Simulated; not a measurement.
## SiC/Be2C/TaN: a contact from a semiconductor to a metal

Is SiC/Be2C/TaN a contact for electrons or for holes? The semiconductor is SiC zinc blende(111), undoped, with its far face capped by hydrogen, and the metal is TaN rock salt(111), with Be2C fluorite(111) between them (whole trilayers). After relaxation the nearest pair at the metal is Ta–Be at 2.67 Å, at a slant. The common net has a side of 3.097 Å, which strains the semiconductor by +0.0 %, the layer between by +1.1 % and the metal by -0.9 %, against typed lattice constants near PBE's. The first steps treat the bulk crystals alone.

Main program and level: unnamed code; PBE DFT, plane waves, PAW files, in the first sound run; inputs show where later runs differ.

## (1) The structure

It takes space group F-43m (No. 216, cubic). Conventional cell: a = 4.380 Å, b = 4.380 Å, c = 4.380 Å, α = 90.00°, β = 90.00°, γ = 90.00°. Nearest to Si lie 4 C at 1.90 Å. C has 4 Si at 1.90 Å nearest. Farther neighbours are not listed.

As a file:

```cif
data_structure
_symmetry_space_group_name_H-M 'F-43m'
_symmetry_Int_Tables_number 216
_cell_length_a 4.3799
_cell_length_b 4.3799
_cell_length_c 4.3799
_cell_angle_alpha 90.000
_cell_angle_beta 90.000
_cell_angle_gamma 90.000
_cell_volume 84.02
loop_
_atom_site_label
_atom_site_type_symbol
_atom_site_symmetry_multiplicity
_atom_site_Wyckoff_symbol
_atom_site_fract_x
_atom_site_fract_y
_atom_site_fract_z
_atom_site_occupancy
Si1 Si 4 a 0.00000 0.00000 0.00000 1
C1 C 4 c 0.25000 0.25000 0.25000 1
```

## (2) Layer spacing of the electrode, electrode SiC zinc blende(111)

The electrode is held to the junction's net and relaxed along the normal; its spacing is used for the ideal lead layers.

File input.yaml:

```yaml
crystal:
  lattice:
    - [3.097, 0.0, 0.0]
    - [-1.5485, 2.6820806755, 0.0]
    - [0.0, 0.0, 7.5866014998]
  atoms:
    - { symbol: Si, position: [0.0, 0.0, 0.0] }
    - { symbol: C, position: [0.0, 0.0, 0.25] }
    - { symbol: Si, position: [0.3333333333, 0.6666666667, 0.3333333333] }
    - { symbol: C, position: [0.3333333333, 0.6666666667, 0.5833333333] }
    - { symbol: Si, position: [0.6666666667, 0.3333333333, 0.6666666667] }
    - { symbol: C, position: [0.6666666667, 0.3333333333, 0.9166666667] }
kpoints:
  mp_grid: { grid: [12, 12, 4] }
scf:
  occupations: { method: fermi_dirac, width: 0.1 }
  max_iter: 150
hamiltonian:
  xc: pbe
relax:
  f_tol: 0.01
  max_steps: 40
  cell: { fix: [a, b, angles] }
```

Command:

```bash
$ dft run input.yaml --threads 4 --pin off --max-ram 16384MiB --backend cpu --events-out ev --progress --plain --runs-dir out
```

Numbers of over 12 decimals in the logs are rounded to 6 here.

The program printed:

```text
Engine: dft, aarch64-unknown-linux-gnu
Pseudopotentials: kind: paw
Pseudopotential: Si, paw, valence charge 4, recommended cutoff 420 eV (normal), Si.paw
Pseudopotential: C, paw, valence charge 4, recommended cutoff 420 eV (normal), C.paw
Functional definition: PBE
  parameter kappa = 0.804
  parameter beta = 0.066725
  exchange = pbe_x(kappa = kappa, mu = beta*pi^2/3)
  correlation = pbe_c(beta = beta)
Crystal: 6 atoms, lattice volume = 63.017 Å³
Basis set: ecut = 420 eV, 1225 PW (Γ), exchange–correlation on 48×48×108 points (8 copies of the dense FFT grid, shifted against one another)
Bands: 18, of which v1, the nominal top of the filled ones, is band 12 counted from 1 (11 counted from 0)
Symmetry: 18 space group operations
Space group: R3m (ITA 160), of the structure as read, at distance tolerance 4.0e-5 Å
k-points: 69 of 576 (time reversal used)
Non-local potential: Si, projectors of the file, l = 0: 2, l = 1: 2, l = 2: 2
Non-local potential: C, projectors of the file, l = 0: 2, l = 1: 2, l = 2: 1
PAW form: soft (Blöchl's): semilocal exchange-correlation on the pseudo side does not see the compensation charge
PAW one-centre angular grid: Si, 110 points (default); XC on 64 Gauss nodes
PAW one-centre angular grid: C, 110 points (default); XC on 64 Gauss nodes
Initial density: superposition of atomic densities (neutral atoms: chi_scale 0, normalization atom), corrected by the library's trained network
Initial wavefunctions: pseudopotential atomic-orbital guess
Functional: x = pbe(κ = 0.804, μ = 0.219515), c = pbe(β = 0.066725)
SCF iter   1: F=—  HF=-2661.480583 eV  |F-HF|=—  |Δ(HF+E_count)|=         —  Δρ=2.38e-3  dr2=3.80e-3  ethr=1.77e-3  ⟨swp⟩=5.7  Hψ=7146  notcnv=0
preconditioner: auto → none  [insulator: Δε(μ)=1.348 eV  Ē_g=11.854 eV  σ=0.100 eV  W_gap=1.00  n_scr=4 (ndim 8)  ℏωp=22.9 eV  f_vac=0.000  D(μ)=0.00/eV (n_scr^D=0)  ε∞_Penn≈4.7]
SCF iter   2: F=—  HF=-2661.480514 eV  |F-HF|=—  |Δ(HF+E_count)|=   6.86e-5  Δρ=5.54e-4  dr2=5.85e-5  ethr=1.58e-5  ⟨swp⟩=2.3  Hψ=2590  notcnv=0
SCF iter   3: F=—  HF=-2661.480679 eV  |F-HF|=—  |Δ(HF+E_count)|=   1.65e-4  Δρ=2.58e-4  dr2=1.20e-5  ethr=2.44e-7  ⟨swp⟩=2.8  Hψ=1980  notcnv=0
iter 4 did not close the SCF: its close was put off for the readings that it lacked (scf_convergence_deferred on its scf_iter line)
SCF iter   4: F=-2661.480725 eV  HF=-2661.480725 eV  |F-HF|=1.88e-7  |Δ(HF+E_count)|=   4.61e-5  Δρ=1.36e-5  dr2=5.17e-8  ethr=5.01e-8  ⟨swp⟩=2.0  Hψ=1946  notcnv=0
iter 5 did not close the SCF: its close was put off for the readings that it lacked (scf_convergence_deferred on its scf_iter line)
SCF iter   5: F=-2661.480725 eV  HF=-2661.480725 eV  |F-HF|=7.41e-10  |Δ(HF+E_count)|=   2.12e-7  Δρ=1.49e-6  dr2=9.24e-10  ethr=2.16e-10  ⟨swp⟩=2.0  Hψ=1968  notcnv=0
SCF iter   6: F=-2661.480725 eV  HF=-2661.480725 eV  |F-HF|=3.09e-11  |Δ(HF+E_count)|=  8.72e-10  Δρ=2.40e-7  dr2=2.16e-11  ethr=3.85e-12  ⟨swp⟩=1.4  Hψ=3467  notcnv=0
SCF 1 converged in 6 iterations: F = -2661.480725 eV  dr2 = 2.16e-11
  greatest PAW one-centre occupation: 0.643 electrons in one spin orbital (limit 2), on the C atom at site 5 (counted from 0), in its partial waves of l = 0
relax step   1: F+E_penalty+E_count = -2661.48072521 eV  Δ(F+E_penalty+E_count) = +0.000e0 eV  max|allowed force component| = 6.019e-4 eV/Å  Δτ_max = 0.0000 Å  P = -0.028 GPa  Ω = 63.017 Å³  fix = [a, b, alpha, beta, gamma]  reactions: a -0.015, b -0.015 GPa  (6 SCF iters, dr2 threshold 1.00e-7 eV, accepted)
Crystal: 6 atoms, lattice volume = 63.013 Å³
Initial density: handed on by an earlier stage of this run
Initial wavefunctions: those handed on with the density
iter 1 solved again at ethr=1.37e-9 eV; its pass at ethr=3.10e-3 eV (dr2=3.29e-7 eV) is discarded
SCF iter   1: F=—  HF=-2661.480711 eV  |F-HF|=—  |Δ(HF+E_count)|=         —  Δρ=2.20e-5  dr2=3.34e-7  ethr=1.37e-9  ⟨swp⟩=2.7  Hψ=6870  notcnv=0
preconditioner: auto → none  [insulator: Δε(μ)=1.373 eV  Ē_g=11.864 eV  σ=0.100 eV  W_gap=1.00  n_scr=4 (ndim 8)  ℏωp=22.9 eV  f_vac=0.000  D(μ)=0.00/eV (n_scr^D=0)  ε∞_Penn≈4.7]
SCF iter   2: F=—  HF=-2661.480735 eV  |F-HF|=—  |Δ(HF+E_count)|=   2.39e-5  Δρ=5.92e-6  dr2=1.72e-8  ethr=1.37e-9  ⟨swp⟩=2.0  Hψ=2070  notcnv=0
iter 3 did not close the SCF: its close was put off for the readings that it lacked (scf_convergence_deferred on its scf_iter line)
SCF iter   3: F=-2661.480735 eV  HF=-2661.480735 eV  |F-HF|=8.64e-11  |Δ(HF+E_count)|=   4.45e-9  Δρ=1.91e-6  dr2=1.30e-9  ethr=7.19e-11  ⟨swp⟩=2.1  Hψ=2054  notcnv=0
iter 4 did not close the SCF: its close was put off for the readings that it lacked (scf_convergence_deferred on its scf_iter line)
SCF iter   4: F=-2661.480735 eV  HF=-2661.480735 eV  |F-HF|=1.64e-11  |Δ(HF+E_count)|=  2.50e-11  Δρ=3.09e-7  dr2=2.37e-11  ethr=5.40e-12  ⟨swp⟩=2.0  Hψ=2072  notcnv=0
iter 5 did not close the SCF: its close was put off for the readings that it lacked (scf_convergence_deferred on its scf_iter line)
SCF iter   5: F=-2661.480735 eV  HF=-2661.480735 eV  |F-HF|=9.09e-13  |Δ(HF+E_count)|=  1.86e-11  Δρ=2.91e-8  dr2=3.26e-13  ethr=1.00e-12  ⟨swp⟩=1.0  Hψ=1242  notcnv=0
iter 6 did not close the SCF: its close was put off for the readings that it lacked (scf_convergence_deferred on its scf_iter line)
SCF iter   6: F=-2661.480735 eV  HF=-2661.480735 eV  |F-HF|=4.55e-13  |Δ(HF+E_count)|=  4.55e-13  Δρ=5.73e-9  dr2=1.10e-14  ethr=1.00e-12  ⟨swp⟩=1.0  Hψ=1242  notcnv=0
SCF iter   7: F=-2661.480735 eV  HF=-2661.480735 eV  |F-HF|=0.00e0  |Δ(HF+E_count)|=  1.36e-12  Δρ=1.24e-9  dr2=7.56e-16  ethr=1.00e-12  ⟨swp⟩=1.0  Hψ=2760  notcnv=0
SCF 2 converged in 7 iterations: F = -2661.480735 eV  dr2 = 7.56e-16
relax step   2: F+E_penalty+E_count = -2661.48073472 eV  Δ(F+E_penalty+E_count) = -9.504e-6 eV  max|allowed force component| = 1.022e-3 eV/Å  Δτ_max = 0.0000 Å  P = -0.011 GPa  Ω = 63.013 Å³  energy of the carried Pulay correction = +8.637e-6 eV  fix = [a, b, alpha, beta, gamma]  reactions: a -0.010, b -0.010 GPa  (7 SCF iters, dr2 threshold 7.10e-9 eV, accepted)
Initial wavefunctions: pseudopotential atomic-orbital guess (no wavefunctions were taken with the density)
iter 1 solved again at ethr=7.88e-8 eV; its pass at ethr=3.10e-3 eV (dr2=1.89e-5 eV) is discarded
SCF iter   1: F=—  HF=-2661.480711 eV  |F-HF|=—  |Δ(HF+E_count)|=         —  Δρ=4.10e-6  dr2=4.73e-9  ethr=7.88e-8  ⟨swp⟩=3.0  Hψ=10492  notcnv=0
eigensolver tolerance schedule: the retry pair's looser diagonalisation over-reported the residual by 3996.91 of it (diagonalisation noise at 0.11 of the residual, at the tolerance the schedule requests for it); recorded, not acted on — ethr = c·dr2/N_el stays at c = 1.0e-1
SCF iter   2: F=—  HF=-2661.480735 eV  |F-HF|=—  |Δ(HF+E_count)|=   2.40e-5  Δρ=2.24e-6  dr2=1.79e-9  ethr=1.97e-11  ⟨swp⟩=3.0  Hψ=2815  notcnv=0
SCF iter   3: F=—  HF=-2661.480735 eV  |F-HF|=—  |Δ(HF+E_count)|=  2.13e-10  Δρ=1.44e-6  dr2=6.54e-10  ethr=7.44e-12  ⟨swp⟩=1.0  Hψ=1242  notcnv=0
SCF iter   4: F=—  HF=-2661.480735 eV  |F-HF|=—  |Δ(HF+E_count)|=  4.27e-11  Δρ=9.20e-7  dr2=2.44e-10  ethr=2.73e-12  ⟨swp⟩=1.0  Hψ=1242  notcnv=0
SCF iter   5: F=—  HF=-2661.480735 eV  |F-HF|=—  |Δ(HF+E_count)|=  1.82e-12  Δρ=7.00e-7  dr2=1.37e-10  ethr=1.02e-12  ⟨swp⟩=1.0  Hψ=1242  notcnv=0
SCF iter   6: F=—  HF=-2661.480735 eV  |F-HF|=—  |Δ(HF+E_count)|=  9.09e-13  Δρ=5.39e-7  dr2=8.16e-11  ethr=1.00e-12  ⟨swp⟩=1.0  Hψ=1242  notcnv=0
iter 7 did not close the SCF: its close was put off for the readings that it lacked (scf_convergence_deferred on its scf_iter line)
SCF iter   7: F=-2661.480735 eV  HF=-2661.480735 eV  |F-HF|=1.82e-12  |Δ(HF+E_count)|=  9.09e-13  Δρ=2.86e-7  dr2=2.31e-11  ethr=1.00e-12  ⟨swp⟩=1.0  Hψ=1242  notcnv=0
iter 8 did not close the SCF: its close was put off for the readings that it lacked (scf_convergence_deferred on its scf_iter line)
SCF iter   8: F=-2661.480735 eV  HF=-2661.480735 eV  |F-HF|=4.55e-13  |Δ(HF+E_count)|=  9.09e-13  Δρ=1.04e-7  dr2=3.04e-12  ethr=1.00e-12  ⟨swp⟩=1.0  Hψ=1242  notcnv=0
iter 9 did not close the SCF: its close was put off for the readings that it lacked (scf_convergence_deferred on its scf_iter line)
SCF iter   9: F=-2661.480735 eV  HF=-2661.480735 eV  |F-HF|=4.55e-13  |Δ(HF+E_count)|=  9.09e-13  Δρ=3.64e-8  dr2=3.63e-13  ethr=1.00e-12  ⟨swp⟩=1.0  Hψ=1242  notcnv=0
iter 10 did not close the SCF: its close was put off for the readings that it lacked (scf_convergence_deferred on its scf_iter line)
SCF iter  10: F=-2661.480735 eV  HF=-2661.480735 eV  |F-HF|=1.36e-12  |Δ(HF+E_count)|=  4.55e-13  Δρ=3.81e-10  dr2=8.67e-17  ethr=1.00e-12  ⟨swp⟩=1.0  Hψ=1242  notcnv=0
SCF iter  11: F=-2661.480735 eV  HF=-2661.480735 eV  |F-HF|=9.09e-13  |Δ(HF+E_count)|=  9.09e-13  Δρ=4.02e-10  dr2=8.26e-17  ethr=1.00e-12  ⟨swp⟩=1.0  Hψ=2766  notcnv=0
SCF 3 converged in 11 iterations: F = -2661.480735 eV  dr2 = 8.26e-17
relax step   3: F+E_penalty+E_count = -2661.48073472 eV  Δ(F+E_penalty+E_count) = +2.274e-12 eV  max|allowed force component| = 1.022e-3 eV/Å  Δτ_max = 0.0000 Å  P = -0.012 GPa  Ω = 63.013 Å³  fix = [a, b, alpha, beta, gamma]  reactions: a -0.011, b -0.011 GPa  stress off target by 1.37e-2 GPa on what of the cell is left free  SCF on the basis re-selected at this cell (its energy is not comparable with the rows above)  (11 SCF iters)
basis re-selected at this cell: Δ(F+E_penalty+E_count) = +2.274e-12 eV, ΔP = -0.000 GPa vs the last step (what re-selecting the basis moved, of the pressure what is left beyond the Pulay correction that the steps carried, after the strain that the cell walked since its last selection, with what the two solves' SCF thresholds leave and, on support functions, any second-order correction that the steps lacked; it is no  [...]
SCF converged after 11 iterations
Free energy (F): -2661.480735 eV
Harris-Foulkes:  -2661.480735 eV  (|F-HF|=9.09e-13)
Internal energy: -2661.480680 eV  (E = F + TS)
E sigma→0 (E₀):  -2661.480708 eV
Entropy (-TS):   -0.000054 eV (-0.009 meV/atom)
Fermi energy:    10.071551 eV
--- Per-component energies (eV) ---
  E_band       = 82.509951
  E_kinetic    = 404.742827
  E_local      = -315.956988  (includes V_loc(G=0)·N_el)
  E_nonlocal   = 154.990211
  E_hartree    = 96.611039
  E_xc         = -315.708293
  E_vxc        = -327.066085  (∫ρ·V_xc dr)
  E_paw        = -1836.062422  (= ΣΔE_a)
  E_vpaw       = -27.422126  (= ΣTr[D̂ρ^β])
  E_aug_tail   = 0.000034  (compensation charges beyond the density's cutoff)
  E_ewald      = -850.097088
  E_smearing   = -0.000054  (= −TS)
  E_closure    = 0.000000  (closes the sum)
  Σ components = -2661.480735   (vs F -2661.480735, Δ=0.00e0)
--- Forces (eV/Å), atoms counted from 1 ---
  atom   1  Si    -0.00000000     0.00000000     0.00102225
  atom   2  C      0.00000000    -0.00000000    -0.00102214
  atom   3  Si    -0.00000000     0.00000000     0.00102225
  atom   4  C      0.00000000    -0.00000000    -0.00102214
  atom   5  Si    -0.00000000     0.00000000     0.00102225
  atom   6  C      0.00000000    -0.00000000    -0.00102214
  max |Σ_I F_I| component: 3.54e-7 eV/Å
--- Stress (GPa, compression-positive) ---
       -0.010601       0.000000      -0.000000
        0.000000      -0.010601      -0.000000
       -0.000000      -0.000000      -0.013740
  P = ⅓ Tr σ = -0.0116 GPa (-0.116 kbar)
--- Relaxed structure (2 steps of the walk, 2 accepted, 1 SCFs on fresh bases) ---
  F+E_penalty+E_count = -2661.48073472 eV   max|allowed force component| = 1.022e-3 eV/Å   (the final SCF, on the basis selected at the relaxed cell)
  cell:  # Å, volume = 63.0125 Å³
    - [3.097000, 0, 0]
    - [-1.548500, 2.682081, 0]
    - [0, 0, 7.586017]
  atoms:
    - { symbol: Si, position: [0, 0, -3.873759538431512e-6] }
    - { symbol: C, position: [0, 0, 0.250004] }
    - { symbol: Si, position: [0.333333, 0.666667, 0.333329] }
    - { symbol: C, position: [0.333333, 0.666667, 0.583337] }
    - { symbol: Si, position: [0.666667, 0.333333, 0.666663] }
    - { symbol: C, position: [0.666667, 0.333333, 0.916671] }
```

Elapsed: 5.1 s, on 4 threads of Arm Neoverse V2, shared host; peak memory 0.42 GiB.

Little changed from the start: no atom moved by 0.005 Å and no cell edge by 0.1 %.

This step gave:

| Property | Result |
| --- | --- |
| free energy | -2661.4807 eV |
| Fermi energy | 10.07 eV |
| pressure | -0.01165 GPa |

(Continued in part 2 of 5.)

[Logs are printed without paths, hosts, clocks, repeated set-up lines and the standing remarks that a program may print on its own settings, such as how far it seeks lower states.]

[Hosts, paths, dates, database ids (printed as entryN), source tags and the programs' standing remarks are cut or masked in the printed files.]
